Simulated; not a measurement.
Records of electronic-structure calculations.

### TlBi (model cell, started as wurtzite): relaxing the cell for a phonon run

It takes space group P6_3mc (No. 186, hexagonal). Conventional cell: a = 4.844 Å, b = 4.844 Å, c = 7.922 Å, α = 90.00°, β = 90.00°, γ = 120.00°. Tl has 4 Bi at 2.96 to 2.98 Å nearest. Bi has 4 Tl at 2.96 to 2.98 Å nearest. Farther neighbours are not listed.

| Item | Value |
| --- | --- |
| method | DFT PBEsol, scalar-relativistic, plane waves, PAW |
| program | unnamed code |
| settings of one run | cutoff 420 eV, 12×12×6 k-mesh, Methfessel-Paxton occupations, smearing width 0.2 eV |
| cost | 3 runs, 61 s in all on 4 threads of Arm Neoverse V2, shared host (the runs of this entry) |
| notes | The structure was built from a prototype and need not be the compound’s stable phase. Spin-orbit coupling is left out, which can matter for the heavy elements here. The starting cell was built on a prototype and not taken from a measurement, so the phase need not exist. |
| space group after relaxation (within 0.01 Å) | P6_3mc |
| lattice constant a | 4.844 Å |
| lattice constant b | 4.844 Å |
| lattice constant c | 7.922 Å |
| volume per atom | 40.2 Å³ |

The largest force component left is 0.0081 meV/Å and the pressure is 0.000 GPa, within the tolerances set. The cell now holds 40.24 Å³/atom. The relaxation keeps the symmetry of its start, so it says nothing on stability against lower symmetry.

[Hosts, paths, dates, database ids (printed as entryN), source tags and the programs' standing remarks are cut or masked in the printed files.]
